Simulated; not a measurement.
# Tc(0001) / 1 layer Pt(111) / Tc(0001): conductance against the span of the density's k-mesh, part 2 of 2

Aim: how far does the span of the density's k-mesh move the conductance of Tc(0001) / 1 layer Pt(111) / Tc(0001), and what does each rung cost?

unnamed code; plane-wave DFT, PBE, PAW files; ballistic transport by layer matching (Landauer), zero bias.

So far, junction conductance per cell (G₀): step 4 (rung 3) 0.637; step 5 (k-mesh 12×12×2) 0.630; step 6 (k-mesh 17×17×3) 0.630. Also lead conductance per cell (G₀): step 4 1.39; step 5 1.40; step 6 1.40.

## Step 7: Rung 6

This rung of a ladder sets the span of the density's k-mesh to 60 Å.

Input file input.yaml:

```yaml
crystal:
  lattice:
    - [2.74, 0.0, 0.0]
    - [-1.37, 2.3729096064, 0.0]
    - [1.37, -0.7909698688, 19.9113408538]
  atoms:
    - { symbol: Tc, position: [0.3149267377, 0.6850732623, 0.055219787] }
    - { symbol: Tc, position: [0.6114468797, 0.3885531203, 0.1656593609] }
    - { symbol: Tc, position: [0.2413003551, 0.7586996449, 0.2760989348] }
    - { symbol: Tc, position: [0.5378204971, 0.4621795029, 0.3865385087] }
    - { symbol: Pt, position: [0.8333333333, 0.1666666667, 0.5] }
    - { symbol: Tc, position: [0.4621795029, 0.5378204971, 0.6134614913] }
    - { symbol: Tc, position: [0.7586996449, 0.2413003551, 0.7239010652] }
    - { symbol: Tc, position: [0.3885531203, 0.6114468797, 0.8343406391] }
    - { symbol: Tc, position: [0.6850732623, 0.3149267377, 0.944780213] }
kpoints:
  mp_grid: { grid: [26, 26, 4] }
hamiltonian:
  xc: pbe
scf:
  occupations: { method: fermi_dirac, width: 0.1 }
output:
  transmission:
    leads: [[0, 2]]
    kmesh: [20, 20]
    e_range: [-0.27, 0.27]
    de: 0.036
```

Run with:

```console
$ dft run input.yaml --threads 4 --pin off --max-ram 8192MiB --backend cpu --events-out ev --progress --plain --runs-dir out
```

Numbers of over 12 decimals in the logs are rounded to 6 here.

What it wrote:

```text
[...]
Crystal: 9 atoms, lattice volume = 129.459 Å³
Basis set: ecut = 500 eV, 3199 PW (Γ)
Bands: 83, of which v1, the nominal top of the filled ones, is band 69 counted from 1 (68 counted from 0)
Symmetry: 2 space group operations
k-points: 717 of 2704 (time reversal used)
[...]
--- Transmission ---
  basis      : 61 plane waves across, 36 finite elements along
  points     : 111, standing for a mesh of 20 x 20
[...]
filled         : 19.6 meV over the level at which it is neutral
    channels       : 1.365000e0 a spin
[...]
slowest decay  : 0.0155 /Å at (0.1500, 0.1000)
  junction   : crystal 0 to crystal 0, 0.00 to 15.51 Å
    transmission   : 6.635499e-1 a spin
[...]
resistance     : 7.3296e-4 Ω µm² beyond half of each lead's own
[key lines of the parts left out:]
SCF converged after 10 iterations
Free energy (F): -55707.726635 eV
Fermi energy:    22.601890 eV
```

It took 5.1 min on 4 threads of Intel Xeon Platinum 8488C (Sapphire Rapids), shared host; peak memory 5.8 GiB.

Numbers from this step:

```
free energy                                                                : -55707.7266 eV
energy at zero smearing                                                    : -55707.5762 eV
step of the lead's potential                                               : 55.9 meV
ballistic conductance of the lead                                          : 1.66e15 S/m²
junction conductance per cell                                              : 0.6294 G₀
estimated errors of the junction's conductance                             : 0.4, 0.4, 10.7, 33.7, 0.8 % (energy step, band edges, k-mesh, leads' steps, distance from neutral)
area resistance that the stack adds (contact term taken off, spin by spin) : 0.7330 fΩ m²
```

Per spin. Table of transmission, zone mean by energy, zero at the Fermi level:

| energy (eV) | transmission, zone mean |
| --- | --- |
| -0.270 | 0.675 |
| -0.234 | 0.651 |
| -0.198 | 0.686 |
| -0.162 | 0.671 |
| -0.126 | 0.653 |
| -0.090 | 0.612 |
| -0.054 | 0.608 |
| -0.018 | 0.615 |
| 0.018 | 0.664 |
| 0.054 | 0.627 |
| 0.090 | 0.611 |
| 0.126 | 0.633 |
| 0.162 | 0.644 |
| 0.198 | 0.675 |
| 0.234 | 0.685 |
| 0.270 | 0.661 |

The conductance of the junction is 7.5e14 S/m², 0.044 % under the 7.5e14 S/m² of the last finished run, within the error estimates, leads' steps apart, of 11 and 11 %. The estimate from the leads' steps, 34 %, is larger still.

## Step 8: Cost and result by level

Times are for 4 threads of Intel Xeon Platinum 8488C (Sapphire Rapids), shared host. The runs compared:

```
no.  rung (Å)  conductance of the junction (S/m²)  area resistance that the stack adds (contact term taken off, spin by spin) (fΩ m²)     time  memory (GiB)
  1        18                             7.60e14                                                                              0.7143     86 s          0.76
  2        27                             7.51e14                                                                              0.7297  1.7 min           1.2
  3        40                             7.50e14                                                                              0.7325  2.5 min           2.3
  4        60                             7.50e14                                                                              0.7330  5.1 min           5.8
```

The runs together. Transmission, zone mean against energy, zero at the Fermi level:

| energy (eV) | 18 | 27 | 40 | 60 |
| --- | --- | --- | --- | --- |
| -0.270 | 0.660 | 0.672 | 0.678 | 0.675 |
| -0.234 | 0.680 | 0.651 | 0.650 | 0.651 |
| -0.198 | 0.683 | 0.688 | 0.686 | 0.686 |
| -0.162 | 0.683 | 0.669 | 0.672 | 0.671 |
| -0.126 | 0.629 | 0.637 | 0.656 | 0.653 |
| -0.090 | 0.592 | 0.637 | 0.612 | 0.612 |
| -0.054 | 0.591 | 0.606 | 0.608 | 0.608 |
| -0.018 | 0.661 | 0.616 | 0.612 | 0.615 |
| 0.018 | 0.656 | 0.661 | 0.665 | 0.664 |
| 0.054 | 0.621 | 0.627 | 0.628 | 0.627 |
| 0.090 | 0.636 | 0.611 | 0.611 | 0.611 |
| 0.126 | 0.624 | 0.632 | 0.632 | 0.633 |
| 0.162 | 0.677 | 0.649 | 0.644 | 0.644 |
| 0.198 | 0.688 | 0.677 | 0.675 | 0.675 |
| 0.234 | 0.677 | 0.686 | 0.685 | 0.685 |
| 0.270 | 0.667 | 0.660 | 0.661 | 0.661 |

## Step 9: Summary of results

```yaml
conductance_span_of_the_density_s_k_mesh_18: 0.7595×10¹⁵ S/m²
conductance_span_of_the_density_s_k_mesh_27: 0.7512×10¹⁵ S/m²
conductance_span_of_the_density_s_k_mesh_40: 0.7503×10¹⁵ S/m²
conductance_span_of_the_density_s_k_mesh_60: 0.75×10¹⁵ S/m²
```

Over the ladder the conductance spans 4.7 %. Distance from the last rung (60, 5.1 min): 8: 1.6 % in 77 s; 12: 3.0 % in 86 s; 18: 1.3 % in 86 s; 27: 0.16 % in 1.7 min; 40: 0.044 % in 2.5 min. From 18 on, every rung lies within 2 % of the last, at 28 % of its time. The area resistance, a difference of two terms and so more sensitive, spans 0.714 to 0.733 fΩ m² over the rungs at advised settings. The last rung is a reference, not a proven limit, and errors from the settings that all rungs share don't show in this ladder. Spin-orbit coupling is left out, which matters for Pt. Among the rungs at advised settings, a lead's potential steps by up to 56 meV from period to period, which the log calls too much, so longer leads could move the result. Among the rungs at advised settings, the program's error estimate for the conductance, leads' steps apart, is near 11 %. Among the rungs at advised settings, the program's estimate of the error from the leads' steps alone runs to 34 %. Pt(111) is compressed by 1.2 % in plane to fit Tc(0001).

[Logs are printed without paths, hosts, clocks, repeated set-up lines and the standing remarks that a program may print on its own settings, such as how far it seeks lower states.]

[Hosts, paths, dates, database ids (printed as entryN), source tags and the programs' standing remarks are cut or masked in the printed files.]
